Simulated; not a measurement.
## A ladder of settings on HfO2(111) slab (54 atoms)

One fixed geometry of HfO2(111) slab (54 atoms) is solved on a ladder of settings. A setting counts as converged where the r.m.s. difference of forces stays under 1 % of the r.m.s. force.

Main program and level: unnamed code; Kohn-Sham DFT, PBE, PAW (set soft_2), plane waves.

Most raw output is cut from this account.

### 1. Starting point

The cell holds 54 atoms: 18 Hf and 36 O. Its edges and angles: a = 10.776 Å, b = 7.184 Å, c = 17.332 Å, α = 90.0°, β = 90.0°, γ = 120.0°. It derives from HfO2 (fluorite-type). Fluorite-type HfO2 (a = 5.08 Å), (111) slab of 3 repeat layers, 3 x 2 surface cells, 10 Å of vacuum; not relaxed, displaced by a Gaussian of 0.02 Å. Vacuum lies along c.

Before any run, some limits are plain. Beside vacuum, support functions can miss their usual error bounds without a warning. No spin–orbit coupling is included, so levels derived from the heavy atoms are approximate.

### 2. Plane-wave single point

The first run fixes the reference, at a cutoff of 420 eV.

input.yaml

```yaml
crystal:
  lattice:
    - [10.77631, 0.0, 0.0]
    - [-3.5921, 6.2217, 0.0]
    - [0.0, 0.0, 17.33235]
  atoms:
    - { symbol: Hf, position: [0.33048, 0.49275, 0.33101] }
    - { symbol: O, position: [0.22052, 0.66148, 0.28779] }
    - { symbol: O, position: [0.44431, 0.82591, 0.37359] }
    - { symbol: Hf, position: [0.44657, 0.83904, 0.49977] }
    - { symbol: O, position: [0.33503, 0.49781, 0.456] }
    - { symbol: O, position: [0.22517, 0.66837, 0.54131] }
    - { symbol: Hf, position: [0.22596, 0.67333, 0.66869] }
    - { symbol: O, position: [0.4457, 0.83366, 0.62635] }
[... 42 atom lines left out ...]
    - { symbol: O, position: [0.88569, 0.16035, 0.54193] }
    - { symbol: Hf, position: [0.8853, 0.1635, 0.66953] }
    - { symbol: O, position: [0.11328, 0.33695, 0.62807] }
    - { symbol: O, position: [0.66376, 0.99845, 0.71138] }
kpoints:
  mp_grid: { grid: [1, 2, 1] }
hamiltonian:
  xc: pbe
scf:
  occupations: { method: fixed }
output:
  forces: true
  populations: true
  dos:
    method: { smearing: { sigma: 0.1 } }
    de: 0.1
    projected: { site_lists: { Hf: [Hf], O: [O] } }
  eigenvalues: true
  write_density: true
  write_potential: true
  volumetric_format: npy
```

Started as:

```
$ dft run input.yaml --threads 4 --pin off --max-ram 8192MiB --backend cpu --events-out ev --progress --plain --runs-dir out
```

The job ended after 58 s (4 threads of Arm Neoverse V2, shared host; peak memory 4.1 GiB).

The program notes that the exchange-correlation potential is rough where the density is thin.

The run gave:

```yaml
free_energy: -303497.5727 eV
free_energy_per_atom: -5620.3254 eV/atom
scf_cycles: 10
r_m_s_force_component: 0.4242 eV/Å
longest_force: 1.207 eV/Å
fermi_energy: 4.856 eV
spacing_of_highest_filled_and_lowest_empty_level: 4.118 eV
potential_in_mid_vacuum_over_the_fermi_level: 6.399 eV
potential_4p5_a_over_the_upper_face: 6.396 eV
potential_4p5_a_under_the_lower_face: 6.401 eV
spilling_of_the_projection: 0.002773
```

The r.m.s. force component of 0.42 eV/Å sets the scale for the differences below.

### 3. Support functions low

With localised support functions most steps grow linearly with size, though the diagonalisation grows faster unless the density matrix is cut; this run measures error and cost at this size.

This step: Kohn-Sham DFT, PBE, PAW (set soft_2), localised support functions (low).

input.yaml, the sections that differ from step 2:

```yaml
scf:
  occupations: { method: fixed }
  eigensolver: { kind: { support_functions: { accuracy: low } } }
  mixing: { beta: 0.4 }
  max_iter: 150
output:
  forces: true
  eigenvalues: true
# crystal, kpoints, hamiltonian: as in step 2
```

The job ended after 4.6 min (4 threads; peak memory 4.1 GiB).

The program notes that the band table was not solved further than the SCF left it and it switched symmetry off.

Keys that differ from the reference: support_functions.accuracy = "low", scf.max_iter = 150 and scf.mixing.beta = 0.4.

Forces differ from the reference by 1.2 meV/Å r.m.s., 0.29 % of their size, well within a tolerance of 1 %; the energy by -6.7 meV/atom. It took 4.6 min and 15 cycles; the reference's time can't be set against it, since the two runs asked for unlike analyses.

### 4. Functional RPBE

This functional strengthens the gradient correction of exchange, which tends to weaken binding against PBE.

This step: Kohn-Sham DFT, RPBE, PAW (set soft_2), plane waves.

input.yaml, the sections that differ from step 3:

```yaml
hamiltonian:
  xc: rpbe
scf:
  occupations: { method: fixed }
output:
  forces: true
  populations: true
  dos:
    method: { smearing: { sigma: 0.1 } }
    de: 0.1
    projected: { site_lists: { Hf: [Hf], O: [O] } }
  eigenvalues: true
# crystal, kpoints: as in step 3
```

It took 48 s on 4 threads; peak memory 4.1 GiB.

Forces differ from the reference by 71 meV/Å r.m.s., 17 % of their size; the gap by +0.081 eV.

### 5. Isolated slab (cell lengthened by the program)

Periodic images along the normal couple through the vacuum; this run cuts them off.

This step: Kohn-Sham DFT, PBE, PAW (set soft_2), plane waves.

input.yaml: that of step 4 with these lines changed.

```diff
@@ -7,2 +7,3 @@
     [... the 54 atom lines of step 2 ...]
+  periodic: [true, true, false]
 kpoints:
@@ -10,3 +11,3 @@
 hamiltonian:
-  xc: rpbe
+  xc: pbe
 scf:
@@ -17,3 +18,3 @@
   dos:
-    method: { smearing: { sigma: 0.1 } }
+    method: { smearing: { sigma: 0.15 } }
     de: 0.1
@@ -21 +22,4 @@
   eigenvalues: true
+  write_density: true
+  write_potential: true
+  volumetric_format: npy
```

Elapsed: 2 min, on 4 threads; peak memory 5.2 GiB.

The program notes that it set the height of the cell itself and it cut back its work space to fit the memory limit.

Forces differ from the reference by 1.6 meV/Å r.m.s., 0.39 % of their size; the energy by -0.082 meV/atom. It took 2.1 times the reference's time (shared host, so rough).

The run gave:

```
free energy                                      : -303497.5772 eV
free energy per atom                             : -5620.3255 eV/atom
SCF cycles                                       : 9
r.m.s. force component                           : 0.4243 eV/Å
longest force                                    : 1.21 eV/Å
Fermi energy                                     : -6.398 eV
gap (highest filled to lowest empty level) : 4.118 eV
potential 4.5 Å over the upper face              : 6.378 eV
potential 4.5 Å under the lower face             : 6.418 eV
spilling of the projection                       : 0.002773
```

Length of the force by element and coordination:

| element | coordination | atoms | mean length of the force (eV/Å) | spread | least | most |
| --- | --- | --- | --- | --- | --- | --- |
| Hf | all | 18 | 0.754 | 0.282 | 0.198 | 1.21 |
| Hf | 7 | 12 | 0.908 | 0.179 | 0.563 | 1.21 |
| Hf | 8 | 6 | 0.448 | 0.182 | 0.198 | 0.721 |
| O | all | 36 | 0.641 | 0.274 | 0.136 | 1.17 |
| O | 3 | 12 | 0.766 | 0.148 | 0.577 | 1.08 |
| O | 4 | 24 | 0.578 | 0.299 | 0.136 | 1.17 |

Löwdin charges by element and coordination (they lack the spilled electrons, 0.035 e an atom on average):

| element | coordination | atoms | mean charge (e) | spread | least | most |
| --- | --- | --- | --- | --- | --- | --- |
| Hf | all | 18 | 1.51 | 0.0311 | 1.46 | 1.54 |
| Hf | 7 | 12 | 1.53 | 0.0065 | 1.52 | 1.54 |
| Hf | 8 | 6 | 1.47 | 0.006 | 1.46 | 1.48 |
| O | all | 36 | -0.702 | 0.029 | -0.752 | -0.669 |
| O | 3 | 12 | -0.741 | 0.0062 | -0.752 | -0.733 |
| O | 4 | 24 | -0.682 | 0.0089 | -0.699 | -0.669 |

Density of states as counts of states in windows of 1 eV (from the Fermi level), total and the larger projections:

```csv
from (eV),to (eV),total,O p,Hf d,Hf f
-14,-12,0.0,0.0,0.0,0.0
-12,-11,33.4,0.1,0.0,33.3
-11,-10,218.6,0.5,0.1,217.6
-10,-7,0.0,0.0,0.0,0.0
-7,-6,0.1,0.1,0.0,0.0
-6,-5,9.6,6.5,2.3,0.0
-5,-4,38.5,27.8,9.0,0.1
-4,-3,38.8,30.0,6.4,0.1
-3,-2,31.8,25.7,4.2,0.1
-2,-1,43.2,37.2,4.4,0.1
-1,0,52.3,47.7,3.0,0.2
0,1,1.7,1.6,0.1,0.0
1,3,0.0,0.0,0.0,0.0
3,4,0.1,0.0,0.1,0.0
4,5,47.6,4.7,39.0,0.0
```

With fixed occupations the program's Fermi level is the highest filled level; weight inside the gap is the broadening of levels at its edges.

Between -26 and -14 eV lie 72 more states.

The stored curve holds about 540 of the 684 electrons; the rest, give or take the few that broadening carries across the Fermi level, lie in deeper levels below its range.

The levels nearest the highest filled one (over half full), pooled over k-points and spins:

| level less the highest filled one (eV) | occupation |
| --- | --- |
| -0.211 | 2 |
| -0.185 | 2 |
| -0.179 | 2 |
| -0.0922 | 2 |
| -0.0654 | 2 |
| 0 | 2 |
| 4.12 | 0 |
| 4.14 | 0 |
| 4.18 | 0 |
| 4.28 | 0 |
| 4.31 | 0 |
| 4.33 | 0 |

Planar average of the electrostatic potential energy along the normal, with the Fermi level as zero, after a running mean with a triangular window 4 Å wide at its base:

| height (Å) | potential energy (eV) |
| --- | --- |
| 0.0 | 6.42 |
| 1.1 | 6.42 |
| 2.1 | 6.37 |
| 3.3 | 5.05 |
| 4.4 | -0.37 |
| 5.4 | -5.44 |
| 6.6 | -5.76 |
| 7.7 | -5.73 |
| 8.7 | -6.65 |
| 9.8 | -5.47 |
| 11.0 | -6.15 |
| 12.1 | -4.79 |
| 13.1 | 0.97 |
| 14.3 | 5.56 |
| 15.4 | 6.35 |
| 16.4 | 6.38 |
| 17.5 | 6.38 |
| 18.7 | 6.38 |
| 19.7 | 6.38 |
| 20.8 | 6.38 |
| 22.0 | 6.38 |
| 23.0 | 6.38 |
| 24.1 | 6.38 |
| 25.3 | 6.38 |
| 26.3 | 6.38 |
| 27.4 | 6.39 |
| 28.5 | 6.41 |
| 29.7 | 6.42 |
| 30.7 | 6.42 |
| 31.8 | 6.42 |
| 33.0 | 6.42 |
| 34.0 | 6.42 |
| 35.1 | 6.42 |
| 36.2 | 6.42 |
| 37.2 | 6.42 |
| 38.4 | 6.42 |

### 6. Functional PBEsol

PBEsol restores the gradient expansion of exchange for slowly varying densities and usually gives shorter bonds in solids than PBE.

This step: Kohn-Sham DFT, PBEsol, PAW (set soft_2), plane waves.

input.yaml

```yaml
crystal:
  lattice:
    - [10.77631, 0.0, 0.0]
    - [-3.5921, 6.2217, 0.0]
    - [0.0, 0.0, 17.33235]
  atoms:
    [... the 54 atom lines of step 2 ...]
kpoints:
  mp_grid: { grid: [1, 2, 1] }
hamiltonian:
  xc: pbesol
scf:
  occupations: { method: fixed }
output:
  forces: true
  populations: true
  dos:
    method: { smearing: { sigma: 0.08 } }
    de: 0.1
    projected: { site_lists: { Hf: [Hf], O: [O] } }
  eigenvalues: true
```

The job ended after 46 s (4 threads; peak memory 4 GiB).

Forces differ from the reference by 111 meV/Å r.m.s., 26 % of their size; the gap by -0.097 eV.

### 7. All settings compared

Each row is set against the plane-wave reference (Kohn-Sham DFT, PBE, PAW (set soft_2), plane waves; r.m.s. force component 0.424 eV/Å). Energies are set beside the reference only for runs with its functional, potentials and electron count. Times are for 4 threads of Arm Neoverse V2, shared host. The reference's time includes the DOS and grids, which some other runs skip.

| run | Δ force, r.m.s. (meV/Å) | share of r.m.s. force (%) | Δ energy (meV/atom) | Δ gap (eV) | cycles | time | host memory (GiB) |
| --- | --- | --- | --- | --- | --- | --- | --- |
| reference | - | - | - | - | 10 | 58 s | 4.1 |
| support functions low | 1.25 | 0.294 | -6.68 | 7.0e-4 | 15 | 4.6 min | 4.1 |
| functional RPBE | 71.0 | 16.7 | - | 0.0809 | 10 | 48 s | 4.1 |
| isolated slab (cell lengthened by the program) | 1.65 | 0.388 | -0.0818 | -7.0e-4 | 9 | 2 min | 5.2 |
| functional PBEsol | 111 | 26.2 | - | -0.097 | 10 | 46 s | 4.0 |

### 8. What the reference run shows

The comparisons rest on this run, so its electronic structure is set out here.

Neighbours are counted within 2.82 Å (O-Hf).

Length of the force by element and coordination:

```
element  coordination  atoms  mean length of the force (eV/Å)  spread  least   most
     Hf           all     18                            0.754   0.283  0.194   1.21
     Hf             7     12                            0.908   0.180  0.560   1.21
     Hf             8      6                            0.445   0.181  0.194  0.716
      O           all     36                            0.641   0.274  0.138   1.16
      O             3     12                            0.766   0.148  0.575   1.08
      O             4     24                            0.578   0.299  0.138   1.16
```

Löwdin charges by element and coordination (they lack the spilled electrons, 0.035 e an atom on average):

| element | coordination | atoms | mean charge (e) | spread | least | most |
| --- | --- | --- | --- | --- | --- | --- |
| Hf | all | 18 | 1.51 | 0.0311 | 1.46 | 1.54 |
| Hf | 7 | 12 | 1.53 | 0.0065 | 1.52 | 1.54 |
| Hf | 8 | 6 | 1.47 | 0.006 | 1.46 | 1.48 |
| O | all | 36 | -0.702 | 0.029 | -0.752 | -0.669 |
| O | 3 | 12 | -0.741 | 0.0062 | -0.752 | -0.732 |
| O | 4 | 24 | -0.682 | 0.0089 | -0.699 | -0.669 |

States in the cell by windows of 1 eV, zero at the Fermi level; the larger projections on atomic orbitals stand beside the total:

```csv
from (eV),to (eV),total,O p,Hf d
-10,-7,0.0,0.0,0.0
-7,-6,0.1,0.1,0.0
-6,-5,10.6,7.3,2.6
-5,-4,39.2,28.3,9.1
-4,-3,37.7,29.3,6.1
-3,-2,33.1,26.8,4.4
-2,-1,43.5,37.5,4.3
-1,0,51.1,46.7,2.8
0,1,0.7,0.6,0.0
1,3,0.0,0.0,0.0
3,4,0.1,0.0,0.1
4,5,50.2,4.9,41.1
```

With fixed occupations the program's Fermi level is the highest filled level; weight inside the gap is the broadening of levels at its edges.

Between -26 and -10 eV lie 324 more states.

The stored curve holds about 540 of the 684 electrons; the rest, give or take the few that broadening carries across the Fermi level, lie in deeper levels below its range.

The levels nearest the highest filled one (over half full), pooled over k-points and spins:

```
level less the highest filled one (eV)  occupation
                                -0.211           2
                                -0.186           2
                                -0.178           2
                               -0.0926           2
                               -0.0658           2
                                     0           2
                                  4.12           0
                                  4.14           0
                                  4.18           0
                                  4.28           0
                                  4.31           0
                                  4.33           0
```

Planar average of the electrostatic potential energy along the normal, with the Fermi level as zero, after a running mean with a triangular window 4 Å wide at its base:

```
height (Å)  potential energy (eV)
       0.0                   6.40
       0.4                   6.40
       1.0                   6.40
       1.4                   6.40
       2.0                   6.37
       2.5                   6.27
       2.9                   5.86
       3.5                   4.41
       3.9                   2.59
       4.5                  -0.73
       4.9                  -3.33
       5.3                  -5.15
       5.9                  -6.09
       6.4                  -6.00
       6.9                  -5.29
       7.4                  -5.28
       7.8                  -5.91
       8.4                  -6.53
       8.8                  -6.59
       9.4                  -6.20
       9.8                  -5.53
      10.3                  -5.32
      10.8                  -5.98
      11.3                  -6.23
      11.8                  -5.59
      12.3                  -4.08
      12.7                  -1.63
      13.3                   1.86
      13.7                   3.88
      14.3                   5.60
      14.7                   6.16
      15.2                   6.33
      15.7                   6.38
      16.2                   6.39
      16.8                   6.40
      17.2                   6.40
```

Valence density in the ca plane at fractional y = 0.000, with atoms of Hf and O within 0.2 Å of it. It is the smooth field of the valence electrons, not physical close to the nuclei.

Values in e/Å³, 13 rows by 16 columns, each cell a mean:
```
 0  0  0  0  1 10  1  2  0  0  0  2  0  0  0  0
 0  0  0  0  0  0  0  0  0  0  0  0  0  0  0  0
 0  0  0  0  0  0  0  0  0  0  0  0  0  0  0  0
 0  0  0  0  1  7  1  2  0  0  0  2  0  0  0  0
 0  0  0  0  2 17  1  4  0  0  0  4  0  0  0  0
 0  0  0  0  0  1  0  0  0  0  0  0  0  0  0  0
 0  0  0  0  0  0  0  0  1  0  0  0  0  0  0  0
 0  0  0  0  0  2  0  1  0  0  0  1  0  0  0  0
 0  0  0  0  3 19  1  5  0  0  0  5  0  0  0  0
 0  0  0  0  1  4  0  1  0  0  0  1  0  0  0  0
 0  0  0  0  0  0  0  0  0  0  0  0  0  0  0  0
 0  0  0  0  0  1  0  0  0  0  0  0  0  0  0  0
 0  0  0  0  2 15  1  4  0  0  0  4  0  0  0  0
```
Columns run along c (17.3 Å), rows up along a (10.8 Å). Atoms in or near the plane, at fractional coordinates: Hf at (0.33, 0.33), O at (0.46, 0.33), O at (0.71, 0.00), Hf at (0.33, 0.67), O at (0.46, 0.66), O at (0.71, 0.34), Hf at (0.33, 0.00), O at (0.46, 0.00), O at (0.71, 0.66).

(Continued in part 2 of 2.)

[Logs are printed without paths, hosts, clocks, repeated set-up lines and the standing remarks that a program may print on its own settings, such as how far it seeks lower states.]

[Hosts, paths, dates, database ids (printed as entryN), source tags and the programs' standing remarks are cut or masked in the printed files.]
